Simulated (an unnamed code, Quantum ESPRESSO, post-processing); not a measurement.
# Charging Ti(0001), 4 layers, one monolayer of Na on fcc sites, part 4 of 6

Aim: potential against charge for Ti(0001), 4 layers, one monolayer of Na on fcc sites facing a metal electrode, and the capacitance that follows.

Quantum ESPRESSO 7.5; plane-wave DFT, PBE, GBRV ultrasoft pseudopotentials; geometry by the unnamed code with PAW datasets.

So far. Step 5 (Self-consistent run): The electrode's potential over the Fermi level goes from 2.563 to 3.462 eV, the far face's from 4.450 to 4.451 eV. Step 6 (Ground state: charge 0.0113 e): The electrode's potential over the Fermi level goes from 3.462 to 4.404 eV, the far face's from 4.451 to 4.441 eV.

### Step 7. Self-consistent run: charge 0.0226 e

q4.in

```
&control
  prefix = 'q4'
  outdir = './out'
  pseudo_dir = './pseudo'
  calculation = 'scf'
  tprnfor = .true.
/
&system
  ibrav = 0
  nat = 5
  ntyp = 2
  ecutwfc = 40
  ecutrho = 200
  occupations = 'smearing'
  smearing = 'mv'
  degauss = 0.02
  assume_isolated = 'esm'
  esm_bc = 'bc3'
  tot_charge = 0.0226
/
&electrons
  conv_thr = 1e-08
  mixing_beta = 0.4
  electron_maxstep = 120
  mixing_mode = 'local-TF'
  startingpot = 'file'
/
ATOMIC_SPECIES
  Ti  47.8670  ti_pbe_v1.4.uspp.F.UPF
  Na  22.9898  na_pbe_v1.5.uspp.F.UPF
CELL_PARAMETERS angstrom
  2.95000000002073 0.00000000000000 0.00000000000000
  1.47500000001037 2.55477494118205 0.00000000000000
  0.00000000000000 0.00000000000000 25.02690000000000
ATOMIC_POSITIONS crystal
  Ti  0.666666666667 0.666666666667 -0.132638845830
  Ti  -0.000000000000 -0.000000000000 -0.039047550030
  Ti  0.666666666667 0.666666666667 0.056219051848
  Ti  -0.000000000000 -0.000000000000 0.144906181950
  Na  0.333333333333 0.333333333333 0.261308397392
K_POINTS automatic
  12 12 1 0 0 0
```

The run is started by

```console
$ cp -r out/q3.save out/q4.save
$ OMP_NUM_THREADS=1 mpirun -n 4 pw.x -nk 4 -in q4.in > q4.out
```

The program printed:

```text
[banner, memory and clock lines left out]
Program PWSCF v.7.5 starts
[...]
Message from routine setup:
[...]
number of electrons       =        56.98
     number of Kohn-Sham states=           34
     kinetic-energy cutoff     =      40.0000  Ry
     charge density cutoff     =     200.0000  Ry
[...]
number of k points=    19  Marzari-Vanderbilt smearing, width (Ry)=  0.0200
[...]
Dense  grid:    61017 G-vectors     FFT dimensions: (  25,  25, 216)
[...]
The initial density is read from file :
[...]
negative rho (up, down):  4.925E-03 0.000E+00
     Starting wfcs are   45 randomized atomic wfcs
[...]
negative rho (up, down):  5.193E-03 0.000E+00
[...]
estimated scf accuracy    <       5.72216468 Ry
[...]
negative rho (up, down):  4.225E-03 0.000E+00
[...]
estimated scf accuracy    <       1.83631688 Ry
[...]
negative rho (up, down):  3.798E-03 0.000E+00
[...]
estimated scf accuracy    <       0.16249040 Ry
[...]
negative rho (up, down):  3.048E-03 0.000E+00
[...]
estimated scf accuracy    <       0.12825428 Ry
[...]
negative rho (up, down):  3.794E-03 0.000E+00
[...]
estimated scf accuracy    <       3.06673046 Ry
[...]
negative rho (up, down):  3.787E-03 0.000E+00
[...]
estimated scf accuracy    <       0.01348893 Ry
[...]
negative rho (up, down):  3.789E-03 0.000E+00
[...]
estimated scf accuracy    <       0.08605423 Ry
[...]
negative rho (up, down):  3.756E-03 0.000E+00
[...]
estimated scf accuracy    <       0.08505683 Ry
[...]
negative rho (up, down):  3.999E-03 0.000E+00
[...]
estimated scf accuracy    <       0.09527484 Ry
[...]
negative rho (up, down):  3.817E-03 0.000E+00
[...]
estimated scf accuracy    <       0.08241045 Ry
[...]
negative rho (up, down):  3.918E-03 0.000E+00
[...]
estimated scf accuracy    <       0.01329856 Ry
[...]
negative rho (up, down):  4.048E-03 0.000E+00
[...]
estimated scf accuracy    <       0.01774896 Ry
[...]
negative rho (up, down):  4.027E-03 0.000E+00
[...]
estimated scf accuracy    <       0.03921580 Ry
[...]
negative rho (up, down):  4.210E-03 0.000E+00
[...]
estimated scf accuracy    <       0.01212509 Ry
[...]
negative rho (up, down):  3.751E-03 0.000E+00
[...]
estimated scf accuracy    <       0.02022601 Ry
[...]
negative rho (up, down):  3.907E-03 0.000E+00
[...]
estimated scf accuracy    <       0.00173849 Ry
[...]
negative rho (up, down):  4.119E-03 0.000E+00
[...]
estimated scf accuracy    <       0.00204634 Ry
[...]
negative rho (up, down):  4.209E-03 0.000E+00
[...]
estimated scf accuracy    <       0.00233156 Ry
[...]
negative rho (up, down):  4.393E-03 0.000E+00
[...]
estimated scf accuracy    <       0.00019344 Ry
[...]
negative rho (up, down):  4.406E-03 0.000E+00
[...]
estimated scf accuracy    <       0.00007618 Ry
[...]
negative rho (up, down):  4.573E-03 0.000E+00
[...]
estimated scf accuracy    <       0.00003790 Ry
[...]
negative rho (up, down):  4.592E-03 0.000E+00
[...]
estimated scf accuracy    <       0.00003069 Ry
[...]
negative rho (up, down):  4.638E-03 0.000E+00
[...]
estimated scf accuracy    <       0.00004680 Ry
[...]
negative rho (up, down):  4.850E-03 0.000E+00
[...]
estimated scf accuracy    <       0.00001924 Ry
[...]
negative rho (up, down):  4.872E-03 0.000E+00
[...]
estimated scf accuracy    <       0.00011159 Ry
[...]
negative rho (up, down):  4.885E-03 0.000E+00
[...]
estimated scf accuracy    <       0.00006600 Ry
[...]
negative rho (up, down):  4.890E-03 0.000E+00
[...]
estimated scf accuracy    <       0.00003985 Ry
[...]
negative rho (up, down):  4.960E-03 0.000E+00
[...]
estimated scf accuracy    <       0.00003483 Ry
[...]
negative rho (up, down):  4.998E-03 0.000E+00
[...]
estimated scf accuracy    <       0.00000041 Ry
[...]
negative rho (up, down):  5.000E-03 0.000E+00
[...]
estimated scf accuracy    <       0.00000060 Ry
[...]
negative rho (up, down):  5.000E-03 0.000E+00
[...]
estimated scf accuracy    <       0.00000019 Ry
[...]
negative rho (up, down):  4.989E-03 0.000E+00
[...]
estimated scf accuracy    <       0.00000016 Ry
[...]
negative rho (up, down):  4.998E-03 0.000E+00
[...]
estimated scf accuracy    <       0.00000015 Ry
[...]
negative rho (up, down):  4.999E-03 0.000E+00
[...]
the Fermi energy is    -5.3839 ev
!    total energy              =    -572.20108901 Ry
     estimated scf accuracy    <          7.9E-09 Ry
     smearing contrib. (-TS)   =      -0.00229148 Ry
     internal energy E=F+TS    =    -572.19879753 Ry
[...]
one-electron contribution =  -54126.33806487 Ry
     hartree contribution      =   27044.02765264 Ry
     xc contribution           =     -86.35531791 Ry
     ewald contribution        =   26596.46693261 Ry
     convergence has been achieved in  34 iterations
     negative rho (up, down):  4.999E-03 0.000E+00
[...]
Total force =     0.033965     Total SCF correction =     0.000355
[...]
```

Read from the output:

```
Fermi energy                                                   : -5.384 eV
vacuum line at the lower end of the cell, over the Fermi level : 4.446 eV
slope of the potential above                                   : 0.5418 eV/Å
vacuum line at the upper end of the cell, over the Fermi level : 5.383 eV
```

The electrode's potential over the Fermi level goes from 4.404 to 5.383 eV, the far face's from 4.441 to 4.446 eV.

### Step 8. SCF with pw.x: charge 0.0452 e

q5.in is the input of step 7 with these lines changed:

```diff
@@ -1,3 +1,3 @@
 &control
-  prefix = 'q4'
+  prefix = 'q5'
   outdir = './out'
@@ -18,3 +18,3 @@
   esm_bc = 'bc3'
-  tot_charge = 0.0226
+  tot_charge = 0.0452
 /
```

The run is started by

```console
$ cp -r out/q4.save out/q5.save
$ OMP_NUM_THREADS=1 mpirun -n 4 pw.x -nk 4 -in q5.in > q5.out
```

The program printed:

```text
[banner, memory and clock lines left out]
Program PWSCF v.7.5 starts
[...]
Message from routine setup:
[...]
number of electrons       =        56.95
     number of Kohn-Sham states=           34
     kinetic-energy cutoff     =      40.0000  Ry
     charge density cutoff     =     200.0000  Ry
[...]
number of k points=    19  Marzari-Vanderbilt smearing, width (Ry)=  0.0200
[...]
Dense  grid:    61017 G-vectors     FFT dimensions: (  25,  25, 216)
[...]
The initial density is read from file :
[...]
negative rho (up, down):  4.997E-03 0.000E+00
     Starting wfcs are   45 randomized atomic wfcs
[...]
negative rho (up, down):  5.721E-03 0.000E+00
[...]
estimated scf accuracy    <      15.80923707 Ry
[...]
negative rho (up, down):  4.345E-03 0.000E+00
[...]
estimated scf accuracy    <       2.21931831 Ry
[...]
negative rho (up, down):  4.726E-03 0.000E+00
[...]
estimated scf accuracy    <       0.55695945 Ry
[...]
negative rho (up, down):  4.586E-03 0.000E+00
[...]
estimated scf accuracy    <       0.38347278 Ry
[...]
negative rho (up, down):  3.503E-03 0.000E+00
[...]
estimated scf accuracy    <       0.26968965 Ry
[...]
negative rho (up, down):  3.899E-03 0.000E+00
[...]
estimated scf accuracy    <      17.81151634 Ry
[...]
negative rho (up, down):  3.947E-03 0.000E+00
[...]
estimated scf accuracy    <       0.57978057 Ry
[...]
negative rho (up, down):  4.065E-03 0.000E+00
[...]
estimated scf accuracy    <       0.69320442 Ry
[...]
negative rho (up, down):  3.888E-03 0.000E+00
[...]
estimated scf accuracy    <       0.26460238 Ry
[...]
negative rho (up, down):  3.364E-03 0.000E+00
[...]
estimated scf accuracy    <       0.28428052 Ry
[...]
negative rho (up, down):  3.278E-03 0.000E+00
[...]
estimated scf accuracy    <       4.59023671 Ry
[...]
negative rho (up, down):  3.006E-03 0.000E+00
[...]
estimated scf accuracy    <       2.73674153 Ry
[...]
negative rho (up, down):  5.264E-03 0.000E+00
[...]
estimated scf accuracy    <       0.00003118 Ry
[...]
negative rho (up, down):  5.243E-03 0.000E+00
[...]
estimated scf accuracy    <       0.00000808 Ry
[...]
negative rho (up, down):  5.199E-03 0.000E+00
[...]
estimated scf accuracy    <       0.00000217 Ry
[...]
negative rho (up, down):  5.208E-03 0.000E+00
[...]
estimated scf accuracy    <       0.00000067 Ry
[...]
negative rho (up, down):  5.195E-03 0.000E+00
[...]
estimated scf accuracy    <       0.00000039 Ry
[...]
negative rho (up, down):  5.161E-03 0.000E+00
[...]
estimated scf accuracy    <       0.00000405 Ry
[...]
negative rho (up, down):  5.146E-03 0.000E+00
[...]
estimated scf accuracy    <       0.00000058 Ry
[...]
negative rho (up, down):  5.128E-03 0.000E+00
[...]
estimated scf accuracy    <       0.00000009 Ry
[...]
negative rho (up, down):  5.130E-03 0.000E+00
[...]
estimated scf accuracy    <       0.00000021 Ry
[...]
negative rho (up, down):  5.120E-03 0.000E+00
[...]
the Fermi energy is    -7.4274 ev
!    total energy              =    -572.19007237 Ry
     estimated scf accuracy    <          6.8E-09 Ry
     smearing contrib. (-TS)   =      -0.00237056 Ry
     internal energy E=F+TS    =    -572.18770182 Ry
[...]
one-electron contribution =  -54117.72204298 Ry
     hartree contribution      =   27035.41664559 Ry
     xc contribution           =     -86.34923704 Ry
     ewald contribution        =   26596.46693261 Ry
     convergence has been achieved in  53 iterations
     negative rho (up, down):  5.120E-03 0.000E+00
[...]
Total force =     0.033804     Total SCF correction =     0.000546
[...]
```

Numbers from this step:

| Quantity | Value |
| --- | --- |
| Fermi energy | -7.427 eV |
| vacuum line at the lower end of the cell, over the Fermi level | 4.436 eV |
| slope of the potential above | 1.082 eV/Å |
| vacuum line at the upper end of the cell, over the Fermi level | 7.426 eV |

The electrode's potential over the Fermi level goes from 5.383 to 7.426 eV, the far face's from 4.446 to 4.436 eV.

Gauss's law asks for a slope of 180.95 q/A = 1.085 eV/Å in the gap; the run gives 1.082.

Each curve counts from the Fermi level of its own run.

The potential energy (potential at -0.0226 e) oscillates, so the rows of the table below give means over windows of 2.43 Å about each position, cut where the curve ends. Its maxima inside the range that stand out by 2 % of the span (Å: eV): -2.2: -0.229, 0.2: -0.138, 2.5: -1.05, 5.2: 1.88, 6.5: 37.5, 9.3: 3.10. Its minima: -3.4: -19.6, -0.9: -19.3, 1.4: -19.3, 3.6: -19.4, 5.8: -0.255, 7.3: -1.30.

The runs together. Table of potential energy by z; means over each step:

| z (Å) | potential at -0.0226 e (eV) | potential at -0.0113 e (eV) | potential at 0 e (eV) | potential at 0.0113 e (eV) | potential at 0.0226 e (eV) | potential at 0.0452 e (eV) |
| --- | --- | --- | --- | --- | --- | --- |
| -11.29 | 4.46 | 4.45 | 4.45 | 4.44 | 4.45 | 4.44 |
| -8.87 | 4.45 | 4.44 | 4.45 | 4.44 | 4.44 | 4.44 |
| -6.44 | 4.29 | 4.28 | 4.29 | 4.28 | 4.29 | 4.28 |
| -4.01 | -6.92 | -6.92 | -6.92 | -6.93 | -6.92 | -6.93 |
| -1.58 | -8.58 | -8.58 | -8.58 | -8.58 | -8.58 | -8.58 |
| 0.85 | -8.42 | -8.42 | -8.42 | -8.42 | -8.42 | -8.42 |
| 3.28 | -8.84 | -8.85 | -8.85 | -8.85 | -8.85 | -8.86 |
| 5.71 | 11.7 | 11.7 | 11.7 | 11.7 | 11.7 | 11.7 |
| 8.14 | 2.67 | 2.65 | 2.65 | 2.64 | 2.65 | 2.67 |
| 10.57 | 2.69 | 3.03 | 3.42 | 3.85 | 4.31 | 5.31 |

### Step 9. Potential against charge, and the capacitance

Numbers from this step:

* mean capacitance (straight-line fit): 2.518 μF/cm²
* effective gap ε₀/C: 3.516 Å

Electrode's potential less the Fermi level against charge of the slab:

| charge of the slab (1e13 e/cm²) | electrode's potential less the Fermi level (eV) |
| --- | --- |
| -3.00 | 1.72 |
| -1.50 | 2.56 |
| 0.00 | 3.46 |
| 1.50 | 4.40 |
| 3.00 | 5.38 |
| 6.00 | 7.43 |

The differential capacitance by charge of the slab:

| charge of the slab (1e13 e/cm²) | differential capacitance (μF/cm²) |
| --- | --- |
| -2.25 | 2.86 |
| -0.75 | 2.67 |
| 0.75 | 2.55 |
| 2.25 | 2.45 |
| 4.50 | 2.35 |

### Step 10. Ground state: constant Fermi level -3.5 eV

GC-SCF turns the question round: the Fermi level is set (gcscf_mu, against the electrode) and the charge is found.

mu0.in is the input of step 8 with these lines changed:

```diff
@@ -1,3 +1,3 @@
 &control
-  prefix = 'q5'
+  prefix = 'mu0'
   outdir = './out'
@@ -18,10 +18,14 @@
   esm_bc = 'bc3'
-  tot_charge = 0.0452
+  lgcscf = .true.
+  gcscf_mu = -3.5
+  gcscf_conv_thr = 0.001
 /
 &electrons
-  conv_thr = 1e-08
-  mixing_beta = 0.4
-  electron_maxstep = 120
-  mixing_mode = 'local-TF'
-  startingpot = 'file'
+  conv_thr = 1e-09
+  mixing_beta = 0.2
+  electron_maxstep = 160
+  mixing_mode = 'TF'
+  diagonalization = 'rmm-davidson'
+  diago_rmm_conv = .false.
+  diago_full_acc = .true.
 /
```

The run is started by

```console
$ OMP_NUM_THREADS=1 mpirun -n 4 pw.x -nk 4 -in mu0.in > mu0.out
```

The program printed:

```text
[banner, memory and clock lines left out]
Program PWSCF v.7.5 starts

          URL

     Message from routine iosys:
     eigenvalues have to be converged: diago_rmm_conv=.TRUE.
     Message from routine setup:
     using ibrav=0 with symmetry is DISCOURAGED, use correct ibrav instead

     G-vector sticks info

     bravais-lattice index     =            0
     lattice parameter (alat)  =       5.5747  a.u.
     unit-cell volume          =    1272.8532 (a.u.)^3
     number of atoms/cell      =            5
     number of atomic types    =            2
     number of electrons       =        57.00
     number of Kohn-Sham states=           35
     kinetic-energy cutoff     =      40.0000  Ry
     charge density cutoff     =     200.0000  Ry
     scf convergence threshold =      1.0E-09
     mixing beta               =       0.2000
     number of iterations used =            8  TF        mixing
     Exchange-correlation=  SLA  PW   PBX  PBC
                           (   1   4   3   4   0   0   0)

     Effective Screening Medium Method
     Boundary Conditions: Vacuum-Slab-Metal
     total charge in unit cell        =   0.0000
     grid points for fit at edges     =        4

     >>>>> Grand-Canonical SCF is activated <<<<<
     Initial Total Charge  =     0.000000 e
     Target Fermi Energy   =    -3.500000 eV
     Thr. of Fermi Energy  =     0.001000 eV
     Wave-shift of Kerker  =     0.400000 bohr^-1
     Wave-shift of Hartree =     1.500000 bohr^-1
     Mixing Rate of Fermi  =     0.050000

     celldm(1)=   5.574692  celldm(2)=   0.000000  celldm(3)=   0.000000
     celldm(4)=   0.000000  celldm(5)=   0.000000  celldm(6)=   0.000000

     crystal axes: (cart. coord. in units of alat)
               a(1) = (   1.000000   0.000000   0.000000 )
               a(2) = (   0.500000   0.866025   0.000000 )
               a(3) = (   0.000000   0.000000   8.483695 )

     reciprocal axes: (cart. coord. in units 2 pi/alat)
               b(1) = (  1.000000 -0.577350  0.000000 )
               b(2) = (  0.000000  1.154701  0.000000 )
               b(3) = (  0.000000  0.000000  0.117873 )

     PseudoPot. # 1 for Ti read from file:
     ./pseudo/ti_pbe_v1.4.uspp.F.UPF
     Pseudo is Ultrasoft + core correction, Zval = 12.0
     Generated by new atomic code, or converted to UPF format
     Using radial grid of  851 points,  6 beta functions with:
                l(1) =   0
                l(2) =   0
                l(3) =   1
                l(4) =   1
                l(5) =   2
                l(6) =   2
     Q(r) pseudized with  6 coefficients,  rinner =    1.000   1.000   1.000
                                                       1.000   1.000

     PseudoPot. # 2 for Na read from file:
     ./pseudo/na_pbe_v1.5.uspp.F.UPF
     Pseudo is Ultrasoft, Zval =  9.0
[...]
number of k points=    19  Marzari-Vanderbilt smearing, width (Ry)=  0.0200
                       cart. coord. in units 2pi/alat
        k(    1) = (   0.0000000   0.0000000   0.0000000), wk =   0.0138889
        k(    2) = (   0.0000000   0.0962250   0.0000000), wk =   0.0833333
        k(    3) = (   0.0000000   0.1924501   0.0000000), wk =   0.0833333
        k(    4) = (   0.0000000   0.2886751   0.0000000), wk =   0.0833333
        k(    5) = (   0.0000000   0.3849002   0.0000000), wk =   0.0833333
        k(    6) = (   0.0000000   0.4811252   0.0000000), wk =   0.0833333
        k(    7) = (   0.0000000  -0.5773503   0.0000000), wk =   0.0416667
        k(    8) = (   0.0833333   0.1443376   0.0000000), wk =   0.0833333
        k(    9) = (   0.0833333   0.2405626   0.0000000), wk =   0.1666667
        k(   10) = (   0.0833333   0.3367877   0.0000000), wk =   0.1666667
        k(   11) = (   0.0833333   0.4330127   0.0000000), wk =   0.1666667
        k(   12) = (   0.0833333  -0.6254628   0.0000000), wk =   0.1666667
        k(   13) = (   0.1666667   0.2886751   0.0000000), wk =   0.0833333
        k(   14) = (   0.1666667   0.3849002   0.0000000), wk =   0.1666667
        k(   15) = (   0.1666667  -0.6735753   0.0000000), wk =   0.1666667
        k(   16) = (   0.1666667  -0.5773503   0.0000000), wk =   0.0833333
        k(   17) = (   0.2500000  -0.7216878   0.0000000), wk =   0.0833333
        k(   18) = (   0.2500000  -0.6254628   0.0000000), wk =   0.1666667
        k(   19) = (   0.3333333  -0.5773503   0.0000000), wk =   0.0277778

     Dense  grid:    61017 G-vectors     FFT dimensions: (  25,  25, 216)

     Smooth grid:    43583 G-vectors     FFT dimensions: (  24,  24, 192)

     Check: negative core charge=   -0.000003

     Initial potential from superposition of free atoms

     starting charge      52.9935, renormalised to      57.0000

     negative rho (up, down):  8.632E-03 0.000E+00
     Starting wfcs are   45 randomized atomic wfcs

     Self-consistent Calculation

     iteration #  1     ecut=    40.00 Ry     beta= 0.20
     Davidson diagonalization with overlap
     c_bands:  1 eigenvalues not converged
     c_bands:  2 eigenvalues not converged
     ethr =  1.00E-05,  avg # of iterations =171.1

     negative rho (up, down):  4.250E-02 0.000E+00

     total energy              =    -339.42457919 Ry
     estimated scf accuracy    <      61.76110953 Ry

     total charge of GC-SCF    =      -0.23459478 e
     the Fermi energy          =     -88.17441403 eV
                        (error :      84.67441403 eV)

     iteration #  2     ecut=    40.00 Ry     beta= 0.20
     Davidson diagonalization with overlap
     c_bands:  1 eigenvalues not converged
     ethr =  1.00E-05,  avg # of iterations =152.1

     negative rho (up, down):  6.248E-02 0.000E+00

     total energy              =    -557.07259096 Ry
     estimated scf accuracy    <      37.90351842 Ry

     total charge of GC-SCF    =      -0.18110385 e
     the Fermi energy          =      22.77432370 eV
                        (error :      26.27432370 eV)

     iteration #  3     ecut=    40.00 Ry     beta= 0.20
     RMM-DIIS diagonalization
     c_bands:  7 eigenvalues not converged
[MPI's abort notice left out]

[date or host left out]
"abort". This may have caused other processes in the application to be
terminated by signals sent by prterun (as reported here).
```

The run ended with an error.

(Continued in part 5 of 6.)

[Logs are printed without paths, hosts, clocks, repeated set-up lines and the standing remarks that a program may print on its own settings, such as how far it seeks lower states.]

[Hosts, paths, dates, database ids (printed as entryN), source tags and the programs' standing remarks are cut or masked in the printed files.]

[Maps of the electrostatic potential energy from the unnamed code leave out the sawtooth potential of an applied field or a dipole correction, so their vacuum need not be flat; planar profiles and work functions include it.]
